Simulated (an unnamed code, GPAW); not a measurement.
# Cutoff, mesh and smearing for Y/V(110), part 2 of 3

Aim: the settings at which the work function of Y/V(110) stops moving.

GPAW 26.7.0 and the unnamed code; unnamed-code plane waves; slab in vacuum with a dipole correction, relaxation; PAW set soft_1 (the session's first sound run).

So far, upper work function (eV): step 2 (relaxing the atoms) 2.45.

## Step 3: Plane waves, PBE

With the geometry fixed, the planar mean of the potential gives the vacuum level on each side.

This step: GPAW, PAW setups; slab in vacuum (GPAW 26.7.0).

run.py

```python
import json
import numpy as np
from ase import Atoms
from gpaw import GPAW, PW

slab = Atoms(
    ['V', 'V', 'V', 'V', 'V', 'V', 'V', 'V', 'V', 'V', 'V', 'V', 'V', 'V', 'V', 'V', 'Y'],
    positions=[
        [0.00000, 0.00000, 9.00000],
        [2.13546, 0.00000, 11.13546],
        [0.00000, 0.00000, 13.27092],
        [2.13736, -0.00023, 15.19911],
        [2.13546, 1.51000, 9.00000],
        [4.27092, 1.51000, 11.13546],
        [2.13546, 1.51000, 13.27092],
        [4.26242, 1.52993, 15.39838],
        [2.13546, -1.51000, 9.00000],
        [4.27092, -1.51000, 11.13546],
        [2.13546, -1.51000, 13.27092],
        [4.26903, -1.50977, 15.19911],
        [4.27092, 0.00000, 9.00000],
        [6.40639, -0.00000, 11.13546],
        [4.27092, 0.00000, 13.27092],
        [6.41489, -0.01993, 15.39838],
        [1.06773, 0.75500, 17.60823]],
    cell=[[4.27092, -3.02, 0.0], [4.27092, 3.02, 0.0], [0.0, 0.0, 27.76209]],
    pbc=[True, True, False])

slab.calc = GPAW(mode=PW(400), xc='PBE', kpts={'size': (7, 7, 1), 'gamma': True},
                 occupations={'name': 'fermi-dirac', 'width': 0.1}, nbands='160%',
                 convergence={'density': 1e-05}, maxiter=200,
                 poissonsolver={'dipolelayer': 'xy'},
                 symmetry={'tolerance': 1e-3}, txt='slab.txt')
result = {}
energy = slab.get_potential_energy()
fermi = slab.calc.get_fermi_level()
v = slab.calc.get_electrostatic_potential().mean((0, 1)) - fermi
n = slab.calc.get_pseudo_density().mean((0, 1))
L = slab.cell[2, 2]
z = np.arange(len(v)) * L / len(v)
low, high = slab.positions[:, 2].min(), slab.positions[:, 2].max()
below, above = np.interp([low - 6.8, high + 6.8], z, v)
slopes = [np.interp(x, z, np.gradient(v, z)) for x in (low - 6.8, high + 6.8)]
eps = np.array([[slab.calc.get_eigenvalues(k, s) for k in range(len(slab.calc.get_ibz_k_points()))]
                for s in range(slab.calc.get_number_of_spins())]) - fermi
top, bottom = eps[eps < 0].max(), eps[eps > 0].min()
dipole = slab.get_dipole_moment()[2]
print(f'energy {energy:.4f} eV, Fermi level {fermi:.4f} eV, dipole {dipole:.5f} e A')
print(f'potential 6.8 A off the faces, from the Fermi level: lower {below:.4f} eV, upper {above:.4f} eV')
print(f'slope of the potential there: lower {slopes[0]:.5f}, upper {slopes[1]:.5f} eV/A')
print(f'nearest levels on the mesh: {top:.4f} and {bottom:.4f} eV')
print('magnetic moment', round(slab.get_magnetic_moment(), 3))
result.update(energy=energy, fermi=fermi, dipole=dipole, below=below, above=above, slopes=slopes, edges=[top, bottom],
              z=z.tolist(), v=v.tolist(), n=n.tolist(), positions=slab.positions.tolist(),
              forces=slab.get_forces(apply_constraint=False).tolist(), moments=slab.get_magnetic_moments().tolist())
json.dump(result, open('result.json', 'w'))
```

Run with:

```console
$ OMP_NUM_THREADS=1 OPENBLAS_NUM_THREADS=1 python run.py
```

The program printed:

```text
energy -132.9274 eV, Fermi level 1.0237 eV, dipole 0.32871 e A
potential 6.8 A off the faces, from the Fermi level: lower 4.7566 eV, upper 2.4493 eV
slope of the potential there: lower 0.00013, upper 0.00022 eV/A
nearest levels on the mesh: -0.0002 and 0.0020 eV
magnetic moment 0.0
```

Numbers from this step:

- dipole along the normal: 0.3287 e·Å
- levels nearest the Fermi level on the mesh: -2.37e-4, 0.002033 eV from the Fermi level
- upper work function: 2.449 eV
- lower work function: 4.757 eV

The electrostatic potential energy of an electron (without an applied field's), less the Fermi level, planar mean oscillates, so the rows of the table below give means over windows of 2.26 Å about each position, cut where the curve ends. Its maxima inside the range that stand out by 2 % of the span (Å: eV): 1.3: 4.76, 10.1: -1.01, 12.2: -1.04, 14.3: -2.12, 16.7: 0.480. Its minima: 9.0: -19.8, 11.1: -19.7, 13.3: -19.8, 15.3: -19.2, 17.6: -6.22.

The electrostatic potential energy of an electron (without an applied field's), less the Fermi level, planar mean by z; means over each step:

z (Å), electrostatic potential energy of an electron (without an applied field's), less the Fermi level, planar mean (eV) and a bar from the least value:
```
     1.13        4.7 ##############################
     3.39        4.8 ##############################
     5.65        4.7 ##############################
     7.91       -3.2 ##############
    10.17       -9.8 #
    12.43       -9.7 #
    14.69      -10.1 
    16.95       -3.1 ##############
    19.21        1.1 #######################
    21.47        2.4 #########################
    23.73        2.4 #########################
    25.99        2.4 #########################
```

The pseudo valence density, planar mean oscillates, so the rows of the table below give means over windows of 1 Å about each position, cut where the curve ends. Its maxima inside the range that stand out by 2 % of the span (Å: e/Å³): 9.0: 2.30, 11.1: 2.31, 13.4: 2.20, 15.2: 2.12, 17.7: 0.351. Its minima: 10.1: 0.268, 12.1: 0.269, 14.2: 0.310, 16.7: 0.131.

Table of pseudo valence density, planar mean by z; means over each step:

```
z (Å)  pseudo valence density, planar mean (e/Å³)
    5                                      2.1e-4
    6                                     0.00218
    7                                      0.0196
    8                                       0.211
    9                                        1.55
   10                                       0.373
   11                                        1.52
   12                                       0.442
   13                                        1.37
   14                                       0.633
   15                                        1.32
   16                                       0.605
   17                                       0.197
   18                                       0.218
   19                                      0.0230
   20                                     0.00374
   21                                      6.9e-4
   22                                      1.2e-4
```

Force by atom:

```
atom  x (eV/Å)  y (eV/Å)  z (eV/Å)   size
  V1    -0.009     0.013     0.534  0.534
  V2     0.008     0.020    -0.499  0.499
  V3    -0.146    -0.151    -0.214  0.299
  V4     0.000     0.012     0.082  0.083
  V5     0.009    -0.013     0.534  0.534
  V6     0.021     0.019    -0.331  0.333
  V7     0.146     0.151    -0.214  0.299
  V8     0.003    -0.009     0.053  0.054
  V9    -0.010     0.013     0.514  0.515
 V10    -0.008    -0.020    -0.499  0.499
 V11    -0.055    -0.139    -0.144  0.208
 V12     0.000    -0.012     0.082  0.083
 V13     0.010    -0.013     0.514  0.515
 V14    -0.021    -0.019    -0.331  0.333
 V15     0.055     0.139    -0.144  0.208
 V16    -0.003     0.009     0.053  0.054
 Y17     0.000     0.000     0.010  0.010
```

The potential is flat to 2.2e-4 eV/Å where it is read, so the vacuum is wide enough. The geometry is the other program's minimum; here the largest force on a free atom is 0.083 eV/Å.

## Step 4: Cutoff 200

The cutoff limits how sharply the smooth valence waves can vary, which tells mostly near the atoms.

run.py, as its differences from that of step 3:

```diff
@@ -28,3 +28,3 @@
 
-slab.calc = GPAW(mode=PW(400), xc='PBE', kpts={'size': (7, 7, 1), 'gamma': True},
+slab.calc = GPAW(mode=PW(200), xc='PBE', kpts={'size': (7, 7, 1), 'gamma': True},
                  occupations={'name': 'fermi-dirac', 'width': 0.1}, nbands='160%',
```

The program printed:

```text
energy -124.7541 eV, Fermi level 1.0315 eV, dipole 0.32908 e A
potential 6.8 A off the faces, from the Fermi level: lower 4.7703 eV, upper 2.4674 eV
slope of the potential there: lower -0.00107, upper 0.00129 eV/A
nearest levels on the mesh: -0.0000 and 0.0047 eV
magnetic moment 0.0
```

The run finished. A setting was moved off its sound value on purpose, so it serves as a test and not as the result.

The fault put into the input: a cutoff under that of the base run: the energy of the cell lies 8.2 eV from the base value (ecut = 200).

The two runs compared:

```csv
quantity,this run,sound run,difference
dipole along the normal (e·Å),0.32908,0.32871,3.6e-4
upper work function (eV),2.4674,2.4493,0.0181
lower work function (eV),4.7703,4.7566,0.0136
```

## Step 5: Cutoff 300

The cutoff limits how sharply the smooth valence waves can vary, which tells mostly near the atoms.

run.py, as its differences from that of step 4:

```diff
@@ -28,3 +28,3 @@
 
-slab.calc = GPAW(mode=PW(200), xc='PBE', kpts={'size': (7, 7, 1), 'gamma': True},
+slab.calc = GPAW(mode=PW(300), xc='PBE', kpts={'size': (7, 7, 1), 'gamma': True},
                  occupations={'name': 'fermi-dirac', 'width': 0.1}, nbands='160%',
```

The program printed:

```text
energy -131.6319 eV, Fermi level 1.0256 eV, dipole 0.32924 e A
potential 6.8 A off the faces, from the Fermi level: lower 4.7606 eV, upper 2.4506 eV
slope of the potential there: lower -0.00005, upper 0.00023 eV/A
nearest levels on the mesh: -0.0034 and 0.0000 eV
magnetic moment 0.0
```

The run finished. A setting was moved off its sound value on purpose, so it serves as a test and not as the result.

The fault put into the input: a cutoff under that of the base run: the energy of the cell lies 1.3 eV from the base value (ecut = 300).

Side by side:

```
                     quantity  this run  sound run  difference
dipole along the normal (e·Å)   0.32924    0.32871      5.3e-4
     upper work function (eV)    2.4506     2.4493     0.00123
     lower work function (eV)    4.7606     4.7566     0.00395
```

## Step 6: Cutoff 700: ecut = 700

The cutoff limits how sharply the smooth valence waves can vary, which tells mostly near the atoms.

run.py, as its differences from that of step 5:

```diff
@@ -28,3 +28,3 @@
 
-slab.calc = GPAW(mode=PW(300), xc='PBE', kpts={'size': (7, 7, 1), 'gamma': True},
+slab.calc = GPAW(mode=PW(700), xc='PBE', kpts={'size': (7, 7, 1), 'gamma': True},
                  occupations={'name': 'fermi-dirac', 'width': 0.1}, nbands='160%',
```

The program printed:

```text
energy -133.2174 eV, Fermi level 1.0234 eV, dipole 0.32866 e A
potential 6.8 A off the faces, from the Fermi level: lower 4.7551 eV, upper 2.4490 eV
slope of the potential there: lower -0.00001, upper 0.00004 eV/A
nearest levels on the mesh: -0.0004 and 0.0020 eV
magnetic moment 0.0
```

This step gave:

```
levels nearest the Fermi level on the mesh : -3.58e-4, 0.001993 eV from the Fermi level
lower work function                        : 4.755 eV
```

The electrostatic potential energy of an electron (without an applied field's), less the Fermi level, planar mean oscillates, so the rows of the table below give means over windows of 2.22 Å about each position, cut where the curve ends. Its maxima inside the range that stand out by 2 % of the span (Å: eV): 2.0: 4.76, 10.1: -1.01, 12.2: -1.02, 14.3: -2.12, 16.6: 0.480. Its minima: 9.0: -19.9, 11.1: -19.7, 13.2: -19.8, 15.3: -19.2, 17.6: -6.26.

The electrostatic potential energy of an electron (without an applied field's), less the Fermi level, planar mean by z; means over each step:

z (Å), electrostatic potential energy of an electron (without an applied field's), less the Fermi level, planar mean (eV) and a bar from the least value:
```
     1.11        4.7 ##############################
     3.33        4.8 ##############################
     5.55        4.7 ##############################
     7.77       -1.6 ##################
     9.99       -9.7 ##
    12.21       -9.6 ##
    14.43      -10.6 
    16.65       -4.0 #############
    18.87        0.0 #####################
    21.09        2.4 #########################
    23.31        2.4 #########################
    25.53        2.4 #########################
```

The pseudo valence density, planar mean oscillates, so the rows of the table below give means over windows of 1 Å about each position, cut where the curve ends. Its maxima inside the range that stand out by 2 % of the span (Å: e/Å³): 9.0: 2.31, 11.1: 2.31, 13.3: 2.28, 15.2: 2.14, 17.6: 0.359. Its minima: 10.0: 0.272, 12.2: 0.266, 14.3: 0.305, 16.7: 0.131.

Pseudo valence density, planar mean against z; means over each step:

z (Å), pseudo valence density, planar mean (e/Å³) and a bar:
```
        5       0.00 
        6       0.00 
        7       0.02 
        8       0.20 ####
        9       1.57 ##############################
       10       0.36 #######
       11       1.52 #############################
       12       0.44 ########
       13       1.39 ###########################
       14       0.61 ############
       15       1.33 #########################
       16       0.59 ###########
       17       0.20 ####
       18       0.22 ####
       19       0.02 
       20       0.00 
       21       0.00 
       22       0.00
```

Force by atom:

```
atom  x (eV/Å)  y (eV/Å)  z (eV/Å)   size
  V1    -0.009     0.013     0.536  0.536
  V2     0.008     0.020    -0.499  0.499
  V3    -0.146    -0.153    -0.216  0.302
  V4     0.000     0.012     0.083  0.084
  V5     0.009    -0.013     0.536  0.536
  V6     0.021     0.019    -0.331  0.332
  V7     0.146     0.153    -0.216  0.302
  V8     0.003    -0.009     0.050  0.051
  V9    -0.010     0.013     0.517  0.517
 V10    -0.008    -0.020    -0.499  0.499
 V11    -0.055    -0.141    -0.146  0.211
 V12     0.000    -0.012     0.083  0.084
 V13     0.010    -0.013     0.517  0.517
 V14    -0.021    -0.019    -0.331  0.332
 V15     0.055     0.141    -0.146  0.211
 V16    -0.003     0.009     0.050  0.051
 Y17     0.000     0.000     0.009  0.009
```

The upper face's work function is 2.449 eV, against 2.449 eV in the first plane-wave PBE run at this geometry.

## Step 7: K mesh 2×2

The mesh in the plane samples the bands: a metal's Fermi level needs it dense, and band edges must lie on it.

run.py, as its differences from that of step 6:

```diff
@@ -28,3 +28,3 @@
 
-slab.calc = GPAW(mode=PW(700), xc='PBE', kpts={'size': (7, 7, 1), 'gamma': True},
+slab.calc = GPAW(mode=PW(400), xc='PBE', kpts={'size': (2, 2, 1), 'gamma': True},
                  occupations={'name': 'fermi-dirac', 'width': 0.1}, nbands='160%',
```

The program printed:

```text
energy -133.1041 eV, Fermi level 1.0605 eV, dipole 0.35452 e A
potential 6.8 A off the faces, from the Fermi level: lower 4.7996 eV, upper 2.3112 eV
slope of the potential there: lower 0.00015, upper 0.00033 eV/A
nearest levels on the mesh: -0.0412 and 0.0172 eV
magnetic moment 0.0
```

The run finished with changed settings (kpts = [2, 2]); it serves as a test.

Side by side:

```csv
quantity,this run,sound run,difference
dipole along the normal (e·Å),0.35452,0.32871,0.0258
upper work function (eV),2.3112,2.4493,-0.138
lower work function (eV),4.7996,4.7566,0.0430
```

The two runs differ clearly in the dipole along the normal: 0.355 e·Å against 0.329 e·Å.

## Step 8: K mesh 4×4

The mesh in the plane samples the bands: a metal's Fermi level needs it dense, and band edges must lie on it.

run.py, as its differences from that of step 7:

```diff
@@ -28,3 +28,3 @@
 
-slab.calc = GPAW(mode=PW(400), xc='PBE', kpts={'size': (2, 2, 1), 'gamma': True},
+slab.calc = GPAW(mode=PW(400), xc='PBE', kpts={'size': (4, 4, 1), 'gamma': True},
                  occupations={'name': 'fermi-dirac', 'width': 0.1}, nbands='160%',
```

The program printed:

```text
energy -132.9481 eV, Fermi level 1.0244 eV, dipole 0.32716 e A
potential 6.8 A off the faces, from the Fermi level: lower 4.7530 eV, upper 2.4566 eV
slope of the potential there: lower 0.00013, upper 0.00022 eV/A
nearest levels on the mesh: -0.0171 and 0.0197 eV
magnetic moment 0.0
```

The run finished with changed settings (kpts = [4, 4]); it serves as a test.

The two runs compared:

```csv
quantity,this run,sound run,difference
dipole along the normal (e·Å),0.32716,0.32871,-0.00155
upper work function (eV),2.4566,2.4493,0.00725
lower work function (eV),4.7530,4.7566,-0.00364
```

## Step 9: K mesh 10×10: kpts = [10, 10]

The mesh in the plane samples the bands: a metal's Fermi level needs it dense, and band edges must lie on it.

run.py, as its differences from that of step 8:

```diff
@@ -28,3 +28,3 @@
 
-slab.calc = GPAW(mode=PW(400), xc='PBE', kpts={'size': (4, 4, 1), 'gamma': True},
+slab.calc = GPAW(mode=PW(400), xc='PBE', kpts={'size': (10, 10, 1), 'gamma': True},
                  occupations={'name': 'fermi-dirac', 'width': 0.1}, nbands='160%',
```

The program printed:

```text
energy -132.9154 eV, Fermi level 1.0238 eV, dipole 0.32893 e A
potential 6.8 A off the faces, from the Fermi level: lower 4.7573 eV, upper 2.4485 eV
slope of the potential there: lower 0.00013, upper 0.00022 eV/A
nearest levels on the mesh: -0.0000 and 0.0028 eV
magnetic moment 0.0
```

Numbers from this step:

```
dipole along the normal                    : 0.3289 e·Å
levels nearest the Fermi level on the mesh : -2.19e-5, 0.002763 eV from the Fermi level
lower work function                        : 4.757 eV
```

The electrostatic potential energy of an electron (without an applied field's), less the Fermi level, planar mean oscillates, so the rows of the table below give means over windows of 2.26 Å about each position, cut where the curve ends. Its maxima inside the range that stand out by 2 % of the span (Å: eV): 1.3: 4.76, 10.1: -1.01, 12.2: -1.04, 14.3: -2.12, 16.7: 0.479. Its minima: 9.0: -19.8, 11.1: -19.7, 13.3: -19.8, 15.3: -19.2, 17.6: -6.23.

The electrostatic potential energy of an electron (without an applied field's), less the Fermi level, planar mean by z; means over each step:

| z (Å) | electrostatic potential energy of an electron (without an applied field's), less the Fermi level, planar mean (eV) |
| --- | --- |
| 1.13 | 4.66 |
| 3.39 | 4.76 |
| 5.65 | 4.69 |
| 7.91 | -3.22 |
| 10.17 | -9.80 |
| 12.43 | -9.66 |
| 14.69 | -10.1 |
| 16.95 | -3.07 |
| 19.21 | 1.06 |
| 21.47 | 2.42 |
| 23.73 | 2.45 |
| 25.99 | 2.45 |

The upper face's work function is 2.449 eV, against 2.449 eV in the first plane-wave PBE run at this geometry.

## Step 10: Scheme Fermi-Dirac, smearing 0.01

Smearing changes the occupations near the Fermi level, and with them the level itself. Smearing helps the SCF of a metal converge, but it blurs occupations at band edges near the Fermi level.

run.py, as its differences from that of step 9:

```diff
@@ -28,4 +28,4 @@
 
-slab.calc = GPAW(mode=PW(400), xc='PBE', kpts={'size': (10, 10, 1), 'gamma': True},
-                 occupations={'name': 'fermi-dirac', 'width': 0.1}, nbands='160%',
+slab.calc = GPAW(mode=PW(400), xc='PBE', kpts={'size': (7, 7, 1), 'gamma': True},
+                 occupations={'name': 'fermi-dirac', 'width': 0.01}, nbands='160%',
                  convergence={'density': 1e-05}, maxiter=200,
```

The program printed:

```text
energy -132.9307 eV, Fermi level 1.0326 eV, dipole 0.34091 e A
potential 6.8 A off the faces, from the Fermi level: lower 4.7777 eV, upper 2.3849 eV
slope of the potential there: lower 0.00014, upper 0.00019 eV/A
nearest levels on the mesh: -0.0083 and 0.0002 eV
magnetic moment 0.0
```

Numbers from this step:

```
dipole along the normal                    : 0.3409 e·Å
levels nearest the Fermi level on the mesh : -0.008298, 1.59e-4 eV from the Fermi level
upper work function                        : 2.385 eV
lower work function                        : 4.778 eV
```

(Continued in part 3 of 3.)

[Logs are printed without paths, hosts, clocks, repeated set-up lines and the standing remarks that a program may print on its own settings, such as how far it seeks lower states.]

[Hosts, paths, dates, database ids (printed as entryN), source tags and the programs' standing remarks are cut or masked in the printed files.]
